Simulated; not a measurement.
## Squeezing and shearing BH7C4N2O2F2 (P2_1/c) (144 atoms)

How stiff is BH7C4N2O2F2 (P2_1/c) (144 atoms), and how do its levels respond to strain?

Method: Kohn-Sham DFT, r2SCAN+D4, PAW (set soft_2), plane waves.

## 1. Set-up

The cell holds 144 atoms: 8 B, 56 H, 32 C, 16 N, 16 O and 16 F. Its edges and angles: a = 13.453 Å, b = 13.548 Å, c = 8.879 Å, α = 90.0°, β = 121.7°, γ = 90.0°. It derives from BH7C4N2O2F2 (P2_1/c), repeated 2×1×1. BH7C4N2O2F2, space group P2_1/c, structure from the Crystallography Open Database, 2 x 1 x 1 conventional cells; positions as listed; bonds to H set to neutron lengths (C-H 1.089, N-H 1.015, O-H 0.983, B-H 1.19 Å) where the listed ones are shorter.

What the set-up can't give: Only the Γ point is sampled.

## 2. Single point at the start

A single point comes first, to see the forces before anything moves.

Input file input.yaml:

```yaml
crystal:
  lattice:
    - [13.4532, 0.0, 0.0]
    - [0.0, 13.5479, 0.0]
    - [-4.6659, 0.0, 7.55385]
  atoms:
    - { symbol: B, position: [0.08342, 0.8476, 0.21015] }
    - { symbol: B, position: [0.41658, 0.3476, 0.28985] }
    - { symbol: B, position: [0.41657, 0.1524, 0.78985] }
    - { symbol: B, position: [0.08343, 0.6524, 0.71015] }
    - { symbol: H, position: [0.03239, 0.95719, 0.65419] }
    - { symbol: H, position: [0.46761, 0.45719, 0.84581] }
    - { symbol: H, position: [0.46761, 0.04281, 0.34581] }
    - { symbol: H, position: [0.03239, 0.54281, 0.15419] }
    - { symbol: H, position: [0.37897, 0.94995, 0.50227] }
    - { symbol: H, position: [0.12103, 0.44995, 0.99773] }
    - { symbol: H, position: [0.12103, 0.05005, 0.49773] }
    - { symbol: H, position: [0.37897, 0.55005, 0.00227] }
    - { symbol: H, position: [0.47003, 0.8485, 0.52616] }
    - { symbol: H, position: [0.02997, 0.3485, 0.97384] }
    - { symbol: H, position: [0.02997, 0.1515, 0.47384] }
    - { symbol: H, position: [0.47003, 0.6515, 0.02616] }
    - { symbol: H, position: [0.33545, 0.77476, 0.78094] }
    - { symbol: H, position: [0.16455, 0.27476, 0.71906] }
    - { symbol: H, position: [0.16455, 0.22524, 0.21906] }
    - { symbol: H, position: [0.33545, 0.72524, 0.28094] }
    - { symbol: H, position: [0.3054, 0.77378, 0.56048] }
    - { symbol: H, position: [0.1946, 0.27378, 0.93952] }
    - { symbol: H, position: [0.1946, 0.22622, 0.43952] }
    - { symbol: H, position: [0.3054, 0.72622, 0.06048] }
    - { symbol: H, position: [0.2623, 0.87643, 0.63803] }
    - { symbol: H, position: [0.2377, 0.37643, 0.86197] }
    - { symbol: H, position: [0.2377, 0.12357, 0.36197] }
    - { symbol: H, position: [0.2623, 0.62357, 0.13803] }
    - { symbol: H, position: [0.16321, 0.93458, 0.88274] }
    - { symbol: H, position: [0.33679, 0.43458, 0.61726] }
    - { symbol: H, position: [0.33679, 0.06542, 0.11726] }
    - { symbol: H, position: [0.16321, 0.56542, 0.38274] }
    [... 106 atom lines left out ...]
    - { symbol: F, position: [0.97207, 0.14193, 0.69872] }
    - { symbol: F, position: [0.52793, 0.64193, 0.80128] }
    - { symbol: F, position: [0.64478, 0.75978, 0.25225] }
    - { symbol: F, position: [0.85522, 0.25978, 0.24775] }
    - { symbol: F, position: [0.85522, 0.24022, 0.74775] }
    - { symbol: F, position: [0.64478, 0.74022, 0.75225] }
kpoints:
  mp_grid: { grid: [1, 1, 1] }
hamiltonian:
  xc: r2scan
  dispersion: d4
scf:
  occupations: { method: fixed }
output:
  forces: true
```

Started as:

```bash
dft run input.yaml --threads 4 --pin off --max-ram 8192MiB --backend cpu --events-out ev --progress --plain --runs-dir out
```

Numbers of over 12 decimals in the logs are rounded to 6 here.

The log of the run:

```text
Warning: the atoms were moved onto the symmetric positions of the space group found under crystal.symmetry.tolerance 1.0e-5 (fractional; no operation is sought that the atoms, as they stand in a round, miss by more than twice it, and no atom is moved by as much as it), and the run uses the moved positions. [...]
[...]
Pseudopotentials: kind: paw
Pseudopotential: B, paw, valence charge 3, recommended cutoff 500 eV (meta_gga), B.paw
Pseudopotential: H, paw, valence charge 1, recommended cutoff 500 eV (meta_gga), H.paw
Pseudopotential: C, paw, valence charge 4, recommended cutoff 500 eV (meta_gga), C.paw
Pseudopotential: N, paw, valence charge 5, recommended cutoff 500 eV (meta_gga), N.paw
Pseudopotential: O, paw, valence charge 6, recommended cutoff 500 eV (meta_gga), O.paw
Pseudopotential: F, paw, valence charge 7, recommended cutoff 500 eV (meta_gga), F.paw
[... 6 lines on functional and potentials left out ...]
Crystal: 144 atoms, lattice volume = 1376.784 Å³
Basis set: ecut = 500 eV, 34969 PW (Γ), exchange–correlation on 400×400×288 points (64 copies of the dense FFT grid, shifted against one another)
Bands: 392, of which v1, the nominal top of the filled ones, is band 248 counted from 1 (247 counted from 0)
Symmetry: 8 space group operations
Space group: P21/c (ITA 14), of the structure as read, at distance tolerance 1.1e-4 Å
k-points: 1
[... 18 lines on functional and potentials left out ...]
Initial density: superposition of atomic densities (neutral atoms: chi_scale 0, normalization atom), corrected by the library's trained network
Initial wavefunctions: pseudopotential atomic-orbital guess
[...]
SCF iter   1: F=—  HF=-38428.620242 eV  |F-HF|=—  |Δ(HF+E_count)|=         —  Δρ=1.06e-2  dr2=1.51e0  dr2_τ=1.30e1  ethr=1.77e-3  ⟨swp⟩=5.0  Hψ=1239  notcnv=0  defer=138
preconditioner: auto → Resta (q_TF=auto, 2.301 Å⁻¹)  ε∞=2.5  [insulator: Δε(μ)=3.385 eV  Ē_g=17.574 eV  n_scr=272 (ndim 8)  ℏωp=21.6 eV  f_vac=0.173  ε∞_Penn≈2.5]
SCF iter   2: F=—  HF=-38428.508126 eV  |F-HF|=—  |Δ(HF+E_count)|=   1.12e-1  Δρ=5.15e-3  dr2=1.94e-1  dr2_τ=3.18e-2  ethr=3.04e-4  ⟨swp⟩=3.0  Hψ=657  notcnv=0  defer=140
SCF iter   3: F=—  HF=-38428.495261 eV  |F-HF|=—  |Δ(HF+E_count)|=   1.29e-2  Δρ=1.72e-3  dr2=2.61e-2  dr2_τ=4.12e-3  ethr=3.91e-5  ⟨swp⟩=3.0  Hψ=435  notcnv=0  defer=73
automatic band count: iteration 3 solves 323 bands in place of 392: the levels show a gap, and the empty bands left out lie too high to hold charge; the band table lists the bands solved (type scf.n_extra_bands for more)
SCF iter   4: F=—  HF=-38428.497120 eV  |F-HF|=—  |Δ(HF+E_count)|=   1.86e-3  Δρ=6.00e-4  dr2=3.66e-3  dr2_τ=7.77e-4  ethr=5.26e-6  ⟨swp⟩=2.0  Hψ=490  notcnv=0  defer=73
SCF iter   5: F=—  HF=-38428.497595 eV  |F-HF|=—  |Δ(HF+E_count)|=   4.75e-4  Δρ=2.01e-4  dr2=5.37e-4  dr2_τ=8.25e-5  ethr=7.38e-7  ⟨swp⟩=2.0  Hψ=482  notcnv=0  defer=73
[...]
SCF iter   9: F=—  HF=-38428.496787 eV  |F-HF|=—  |Δ(HF+E_count)|=   3.83e-7  Δρ=3.10e-6  dr2=1.04e-7  dr2_τ=1.14e-8  ethr=3.34e-10  ⟨swp⟩=2.0  Hψ=472  notcnv=0  defer=73
SCF iter  10: F=-38428.496787 eV  HF=-38428.496787 eV  |F-HF|=7.97e-9  |Δ(HF+E_count)|=   8.15e-8  Δρ=1.31e-6  dr2=2.04e-8  dr2_τ=2.75e-9  ethr=2.02e-11  ⟨swp⟩=4.0  Hψ=1023  notcnv=0
SCF 1 converged in 10 iterations: F = -38428.496787 eV  dr2 = 2.04e-8
[...]
SCF converged after 10 iterations
Free energy (F): -38428.496787 eV
Harris-Foulkes:  -38428.496787 eV  (|F-HF|=7.97e-9)
Internal energy: -38428.496787 eV  (E = F + TS)
E sigma→0 (E₀):  -38428.496787 eV
Fermi energy:    0.149195 eV
--- Per-component energies (eV) ---
[...]
Σ components = -38428.496787   (vs F -38428.496787, Δ=0.00e0)
--- Forces (eV/Å), atoms counted from 1 ---
  atom   1  B     -0.06171585    -0.01493602    -0.17011102
  atom   2  B      0.06171585    -0.01493602     0.17011102
  atom   3  B      0.06171585     0.01493602     0.17011102
  atom   4  B     -0.06171585     0.01493602    -0.17011102
[...]
atom 144  F      0.18153403     0.22324924     0.04630927
  max |Σ_I F_I| component: 2.78e-16 eV/Å
```

Wall time 48 s (4 threads of Arm Neoverse V1, shared host); peak memory 4 GiB.

Reading the cycles: dr2 is the Hartree energy of the density residual (eV), the measure of convergence; HF is the Harris–Foulkes estimate of the energy, which meets the free energy F at convergence.

The program notes that positions were snapped to a detected symmetry.

The r.m.s. force at the start is 0.29 eV/Å.

## 3. Cell and atoms relaxed

Cell and atoms are freed together, to release stress as well as forces.

Input file input.yaml:

```yaml
crystal:
  lattice:
    - [13.4532, 0.0, 0.0]
    - [0.0, 13.5479, 0.0]
    - [-4.6659, 0.0, 7.55385]
  atoms:
    [... the 144 atom lines of step 2 ...]
kpoints:
  mp_grid: { grid: [1, 1, 1] }
hamiltonian:
  xc: r2scan
  dispersion: d4
scf:
  occupations: { method: fixed }
output:
  forces: true
relax:
  f_tol: 0.05
  max_steps: 150
  cell: {}
```

The log of the run:

```text
[...]
Crystal: 144 atoms, lattice volume = 1376.784 Å³
Basis set: ecut = 500 eV, 34969 PW (Γ), exchange–correlation on 400×400×288 points (64 copies of the dense FFT grid, shifted against one another)
Bands: 392, of which v1, the nominal top of the filled ones, is band 248 counted from 1 (247 counted from 0)
Symmetry: 8 space group operations
[...]
k-points: 1
[...]
SCF iter   1: F=—  HF=-38428.620241 eV  |F-HF|=—  |Δ(HF+E_count)|=         —  Δρ=1.06e-2  dr2=1.51e0  dr2_τ=1.30e1  ethr=1.77e-3  ⟨swp⟩=5.0  Hψ=1239  notcnv=0  defer=138
[...]
SCF iter   5: F=—  HF=-38428.497625 eV  |F-HF|=—  |Δ(HF+E_count)|=   5.06e-4  Δρ=2.01e-4  dr2=5.37e-4  dr2_τ=8.25e-5  ethr=7.38e-7  ⟨swp⟩=2.0  Hψ=482  notcnv=0  defer=73
[...]
SCF iter   9: F=—  HF=-38428.496787 eV  |F-HF|=—  |Δ(HF+E_count)|=   3.83e-7  Δρ=3.10e-6  dr2=1.04e-7  dr2_τ=1.14e-8  ethr=3.34e-10  ⟨swp⟩=2.0  Hψ=472  notcnv=0  defer=73
SCF iter  10: F=-38428.496787 eV  HF=-38428.496787 eV  |F-HF|=7.96e-9  |Δ(HF+E_count)|=   8.13e-8  Δρ=1.31e-6  dr2=2.04e-8  dr2_τ=2.75e-9  ethr=2.02e-11  ⟨swp⟩=4.0  Hψ=1023  notcnv=0
SCF 1 converged in 10 iterations: F = -38428.496787 eV  dr2 = 2.04e-8
[...]
relax step   1: F+E_penalty+E_count = -38428.49678688 eV  Δ(F+E_penalty+E_count) = +0.000e0 eV  max|allowed force component| = 1.035e0 eV/Å  Δτ_max = 0.0000 Å  P = -0.537 GPa  Ω = 1376.784 Å³  (10 SCF iters, dr2 threshold 1.00e-7 eV, accepted)
[... from here on, the SCF cycles and remarks between the steps are left out ...]
relax step   2: F+E_penalty+E_count = -38428.91874363 eV  Δ(F+E_penalty+E_count) = -4.220e-1 eV  max|allowed force component| = 5.143e-1 eV/Å  Δτ_max = 0.1082 Å  P = +0.009 GPa  Ω = 1294.973 Å³  energy of the carried Pulay correction = +4.768e-2 eV  (8 SCF iters, dr2 threshold 1.44e-5 eV, accepted)
relax step   3: F+E_penalty+E_count = -38429.02202977 eV  Δ(F+E_penalty+E_count) = -1.033e-1 eV  max|allowed force component| = 3.318e-1 eV/Å  Δτ_max = 0.0579 Å  P = -0.017 GPa  Ω = 1323.146 Å³  energy of the carried Pulay correction = +3.093e-2 eV  (7 SCF iters, dr2 threshold 1.44e-5 eV, accepted)
relax step   4: F+E_penalty+E_count = -38429.05645281 eV  Δ(F+E_penalty+E_count) = -3.442e-2 eV  max|allowed force component| = 1.085e-1 eV/Å  Δτ_max = 0.0366 Å  P = +0.048 GPa  Ω = 1329.701 Å³  energy of the carried Pulay correction = +2.709e-2 eV  (7 SCF iters, dr2 threshold 6.88e-6 eV, accepted)
relax step   5: F+E_penalty+E_count = -38429.07222866 eV  Δ(F+E_penalty+E_count) = -1.578e-2 eV  max|allowed force component| = 5.494e-2 eV/Å  Δτ_max = 0.0335 Å  P = -0.012 GPa  Ω = 1327.293 Å³  energy of the carried Pulay correction = +2.850e-2 eV  (7 SCF iters, dr2 threshold 7.36e-7 eV, accepted)
relax step   6: F+E_penalty+E_count = -38429.08284663 eV  Δ(F+E_penalty+E_count) = -1.062e-2 eV  max|allowed force component| = 7.019e-2 eV/Å  Δτ_max = 0.0256 Å  P = -0.016 GPa  Ω = 1322.761 Å³  energy of the carried Pulay correction = +3.116e-2 eV  (8 SCF iters, dr2 threshold 1.89e-7 eV, accepted)
relax step   7: F+E_penalty+E_count = -38429.08613099 eV  Δ(F+E_penalty+E_count) = -3.284e-3 eV  max|allowed force component| = 4.670e-2 eV/Å  Δτ_max = 0.0148 Å  P = -0.039 GPa  Ω = 1322.033 Å³  energy of the carried Pulay correction = +3.159e-2 eV  (7 SCF iters, dr2 threshold 3.08e-7 eV, accepted)
relax step   8: F+E_penalty+E_count = -38429.08843959 eV  Δ(F+E_penalty+E_count) = -2.309e-3 eV  max|allowed force component| = 2.118e-2 eV/Å  Δτ_max = 0.0121 Å  P = -0.010 GPa  Ω = 1321.222 Å³  energy of the carried Pulay correction = +3.207e-2 eV  (9 SCF iters, dr2 threshold 7.56e-9 eV, accepted)
relax step   9: F+E_penalty+E_count = -38429.05501262 eV  Δ(F+E_penalty+E_count) = +3.343e-2 eV  max|allowed force component| = 2.137e-2 eV/Å  Δτ_max = 0.0000 Å  P = +0.001 GPa  Ω = 1321.222 Å³  stress off target by 2.76e-2 GPa  SCF on the basis re-selected at this cell (its energy is not comparable with the rows above)  (6 SCF iters)
basis re-selected at this cell: Δ(F+E_penalty+E_count) = +3.343e-2 eV, ΔP = +0.011 GPa vs the last step (what re-selecting the basis moved, of the pressure what is left beyond the Pulay correction that the steps carried, after the strain that the cell walked since its last selection, [...]
SCF converged after 6 iterations
Free energy (F): -38429.055013 eV
[...]
Internal energy: -38429.055013 eV  (E = F + TS)
E sigma→0 (E₀):  -38429.055013 eV
Fermi energy:    0.460726 eV
[...]
Σ components = -38429.055013   (vs F -38429.055013, Δ=0.00e0)
--- Forces (eV/Å), atoms counted from 1 ---
  atom   1  B      0.02136867     0.00977613     0.01427066
  atom   2  B     -0.02136867     0.00977613    -0.01427066
  atom   3  B     -0.02136867    -0.00977613    -0.01427066
  atom   4  B      0.02136867    -0.00977613     0.01427066
[...]
atom 144  F     -0.00119122     0.00675678    -0.00326458
  max |Σ_I F_I| component: 1.21e-17 eV/Å
--- Stress (GPa, compression-positive) ---
        0.008164      -0.000000      -0.022184
       -0.000000      -0.006294       0.000000
       -0.022183       0.000000       0.002315
  P = ⅓ Tr σ = 0.0014 GPa (0.014 kbar)
--- Relaxed structure (8 steps of the walk, 8 accepted, 1 SCFs on fresh bases) ---
  F+E_penalty+E_count = -38429.05501262 eV   max|allowed force component| = 2.137e-2 eV/Å   (the final SCF, on the basis selected at the relaxed cell)
  cell:  # Å, volume = 1321.2217 Å³
    - [13.213256, 1.764920725400359e-17, -0.079485]
    - [1.7773443861424436e-17, 13.327158, 2.0189282228567943e-17]
    - [-4.627312, 5.135681385989495e-18, 7.530721]
  atoms:
    - { symbol: B, position: [0.084534, 0.844250, 0.216969] }
    - { symbol: B, position: [0.415466, 0.344250, 0.283031] }
    - { symbol: B, position: [0.415466, 0.155750, 0.783031] }
    - { symbol: B, position: [0.084534, 0.655750, 0.716969] }
[...]
- { symbol: F, position: [0.645588, 0.746033, 0.753582] }
```

It took 5.4 min on 4 threads; peak memory 4 GiB.

The relaxation converged after 8 steps, with a largest force component of 0.021 eV/Å.

## 4. Single point at the relaxed geometry

One more single point at the end of the walk gives the fuller output and checks the residual forces.

Input file input.yaml:

```yaml
crystal:
  lattice:
    - [13.21326, 0.0, -0.07948]
    - [0.0, 13.32716, 0.0]
    - [-4.62731, 0.0, 7.53072]
  atoms:
    - { symbol: B, position: [0.08453, 0.84425, 0.21697] }
    - { symbol: B, position: [0.41547, 0.34425, 0.28303] }
    - { symbol: B, position: [0.41547, 0.15575, 0.78303] }
    - { symbol: B, position: [0.08453, 0.65575, 0.71697] }
    - { symbol: H, position: [0.03836, 0.96122, 0.66055] }
    - { symbol: H, position: [0.46164, 0.46122, 0.83945] }
    [... 132 atom lines left out ...]
    - { symbol: F, position: [0.97139, 0.146, 0.69003] }
    - { symbol: F, position: [0.52861, 0.646, 0.80997] }
    - { symbol: F, position: [0.64559, 0.75397, 0.25358] }
    - { symbol: F, position: [0.85441, 0.25397, 0.24642] }
    - { symbol: F, position: [0.85441, 0.24603, 0.74642] }
    - { symbol: F, position: [0.64559, 0.74603, 0.75358] }
kpoints:
  mp_grid: { grid: [1, 1, 1] }
hamiltonian:
  xc: r2scan
  dispersion: d4
scf:
  occupations: { method: fixed }
output:
  forces: true
  stress: true
  populations: true
  dos:
    method: { smearing: { sigma: 0.08 } }
    de: 0.1
    projected: { site_lists: { B: [B], C: [C], F: [F], H: [H], "N": ["N"] } }
  eigenvalues: true
  write_density: true
  write_potential: true
  volumetric_format: npy
```

The log of the run:

```text
[...]
Crystal: 144 atoms, lattice volume = 1321.222 Å³
Basis set: ecut = 500 eV, 33521 PW (Γ), exchange–correlation on 400×400×288 points (64 copies of the dense FFT grid, shifted against one another)
Bands: 392, of which v1, the nominal top of the filled ones, is band 248 counted from 1 (247 counted from 0)
Symmetry: 8 space group operations
[...]
k-points: 1
[...]
SCF iter   1: F=—  HF=-38429.257255 eV  |F-HF|=—  |Δ(HF+E_count)|=         —  Δρ=1.10e-2  dr2=1.60e0  dr2_τ=1.31e1  ethr=1.77e-3  ⟨swp⟩=5.0  Hψ=1378  notcnv=0  defer=140
[...]
SCF iter  10: F=-38429.055006 eV  HF=-38429.055006 eV  |F-HF|=4.16e-9  |Δ(HF+E_count)|=   5.63e-8  Δρ=1.38e-6  dr2=2.03e-8  dr2_τ=3.23e-9  ethr=2.02e-11  ⟨swp⟩=24.0  Hψ=4098  notcnv=0
SCF 1 converged in 10 iterations: F = -38429.055006 eV  dr2 = 2.03e-8
[...]
SCF converged after 10 iterations
Free energy (F): -38429.055006 eV
[...]
Internal energy: -38429.055006 eV  (E = F + TS)
E sigma→0 (E₀):  -38429.055006 eV
Fermi energy:    0.460724 eV
[...]
--- Forces (eV/Å), atoms counted from 1 ---
  atom   1  B      0.02410735     0.00995020     0.01327092
  atom   2  B     -0.02410735     0.00995020    -0.01327092
  atom   3  B     -0.02410735    -0.00995020    -0.01327092
  atom   4  B      0.02410735    -0.00995020     0.01327092
  atom   5  H     -0.00618438    -0.00814835    -0.00529242
  atom   6  H      0.00618438    -0.00814835     0.00529242
  atom   7  H      0.00618438     0.00814835     0.00529242
  atom   8  H     -0.00618438     0.00814835    -0.00529242
  atom   9  H      0.00208362    -0.00087837     0.00403672
  atom  10  H     -0.00208362    -0.00087837    -0.00403672
  atom  11  H     -0.00208362     0.00087837    -0.00403672
  atom  12  H      0.00208362     0.00087837     0.00403672
  atom  13  H     -0.00689880     0.00472685     0.00562139
  atom  14  H      0.00689880     0.00472685    -0.00562139
[...]
atom 143  F      0.00179813     0.00707287     0.00338994
  atom 144  F     -0.00179813     0.00707287    -0.00338994
  max |Σ_I F_I| component: 1.69e-17 eV/Å
--- Stress (GPa, compression-positive) ---
        0.007090       0.000000      -0.023250
        0.000000      -0.005853      -0.000000
       -0.023251      -0.000000       0.003001
  P = ⅓ Tr σ = 0.0014 GPa (0.014 kbar)
--- Band table (eV) ---
[...]
--- Löwdin populations: 144 sites ---
  site symbol       q [e]
     0      B      2.1946
     1      B      2.1946
     2      B      2.1946
[...]
143      F      7.3811
  spilling = 0.011143 (of n_electrons = 496.000000)
```

Elapsed: 60 s, on 4 threads; peak memory 4.1 GiB; 3.9 min of CPU time.

The run gave:

```yaml
free_energy: -38429.0550 eV
free_energy_per_atom: -266.8684 eV/atom
scf_cycles: 10
pressure: 0.001412 GPa
r_m_s_force_component: 0.00703 eV/Å
longest_force: 0.02926 eV/Å
fermi_energy: 0.4607 eV
spacing_of_highest_filled_and_lowest_empty_level: 3.226 eV
spilling_of_the_projection: 0.01114
```

(Continued in part 2 of 3.)

[Logs are printed without paths, hosts, clocks, repeated set-up lines and the standing remarks that a program may print on its own settings, such as how far it seeks lower states.]

[Hosts, paths, dates, database ids (printed as entryN), source tags and the programs' standing remarks are cut or masked in the printed files.]
